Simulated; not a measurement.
# Calculated records

### TiMn: relaxing a made-up structure

The structure is cubic, space group P2_13 (No. 198). Conventional cell: a = 4.840 Å, b = 4.840 Å, c = 4.840 Å, α = 90.00°, β = 90.00°, γ = 90.00°. Nearest to Mn lie 7 Ti at 2.56 to 2.61 Å. Ti has 7 Mn at 2.56 to 2.61 Å nearest. Farther neighbours are not listed.

| Property | Result |
| --- | --- |
| method | DFT, PBE, plane-wave PAW, files of the set soft_1, scalar-relativistic, ferromagnetic start, cell and ions relaxed at zero pressure; PAW set soft_1 |
| program | unnamed code |
| settings | cutoff 420 eV, 6×6×6 k-mesh, Fermi-Dirac occupations, smearing width 0.05 eV, collinear spin, PAW set soft 1, starting moments 4 4 4 4 1 1 1 1 μB |
| cost | 1 run, 39 s in all on 4 threads of Intel Xeon 6975P-C (Granite Rapids), shared host (the runs of this entry) |
| notes | The run is spin-polarised, with a total moment of 4.43 μB a cell (absolute 9.24). The program’s warnings: seeded moment not kept. |
| space group, relaxed | P2_13 |
| conventional cell | a = 4.840, b = 4.840, c = 4.840 Å; α = 90.0°, β = 90.0°, γ = 90.0° |
| volume per atom | 14.17 Å³ (guess 13.14) |
| total moment | 4.43 μB in the cell of 8 atoms |

TiMn relaxes to P2_13 with a = 4.840, b = 4.840 and c = 4.840 Å. The guessed volume was 7 % too small.

### A hypothetical structure for TiMn

Symmetry: P2_13, No. 198, cubic system. The conventional cell has a = 4.839 Å, b = 4.839 Å, c = 4.839 Å, α = 90.00°, β = 90.00°, γ = 90.00°. Nearest to Mn lie 7 Ti at 2.56 to 2.61 Å. Ti has 7 Mn at 2.56 to 2.61 Å nearest. Farther neighbours are not listed.

- method: DFT, PBE, plane-wave PAW, files of the set soft_1, scalar-relativistic, ferromagnetic start, cell and ions relaxed at zero pressure; PAW set soft_1
- program: unnamed code
- settings: cutoff 420 eV, 6×6×6 k-mesh, Fermi-Dirac occupations, smearing width 0.05 eV, collinear spin, PAW set soft 1, starting moments 4 4 4 4 1 1 1 1 μB
- cost: 1 run, 33 s in all on 4 threads of Intel Xeon 6975P-C (Granite Rapids), shared host (the runs of this entry)
- notes: The run is spin-polarised, with a total moment of 4.43 μB a cell (absolute 9.21). The program’s warnings: seeded moment not kept.
- space group, relaxed: P2_13
- conventional cell: a = 4.839, b = 4.839, c = 4.839 Å; α = 90.0°, β = 90.0°, γ = 90.0°
- volume per atom: 14.16 Å³ (guess 13.42)
- total moment: 4.43 μB in the cell of 8 atoms

TiMn relaxes to P2_13 with a = 4.839, b = 4.839 and c = 4.839 Å. The guessed volume was 5 % too small.

## A hypothetical structure for TiMn

Symmetry: P-6m2, No. 187, hexagonal system. The conventional cell has a = 2.841 Å, b = 2.841 Å, c = 4.291 Å, α = 90.00°, β = 90.00°, γ = 120.00°. Nearest to Mn lie 6 Ti at 2.70 Å and 6 Mn at 2.84 Å. Nearest to Ti lie 6 Mn at 2.70 Å and 6 Ti at 2.84 Å. Farther neighbours are not listed.

- method: DFT, PBE, plane-wave PAW, files of the set soft_1, scalar-relativistic, ferromagnetic start, cell and ions relaxed at zero pressure; PAW set soft_1
- program: unnamed code
- settings: cutoff 420 eV, 11×11×6 k-mesh, Fermi-Dirac occupations, smearing width 0.05 eV, collinear spin, PAW set soft 1, starting moments 4 1 μB
- cost: 1 run, 8.7 s in all on 4 threads of Intel Xeon 6975P-C (Granite Rapids), shared host (the runs of this entry)
- notes: The run is spin-polarised, with a total moment of 2.35 μB a cell (absolute 3.36). The program’s warnings: seeded moment not kept.
- space group, relaxed: P-6m2
- conventional cell: a = 2.841, b = 2.841, c = 4.291 Å; α = 90.0°, β = 90.0°, γ = 120.0°
- volume per atom: 15.00 Å³ (guess 14.14)
- total moment: 2.35 μB in the cell of 2 atoms

TiMn relaxes to P-6m2 with a = 2.841, b = 2.841 and c = 4.291 Å. The guessed volume was 6 % too small.

[Hosts, paths, dates, database ids (printed as entryN), source tags and the programs' standing remarks are cut or masked in the printed files.]
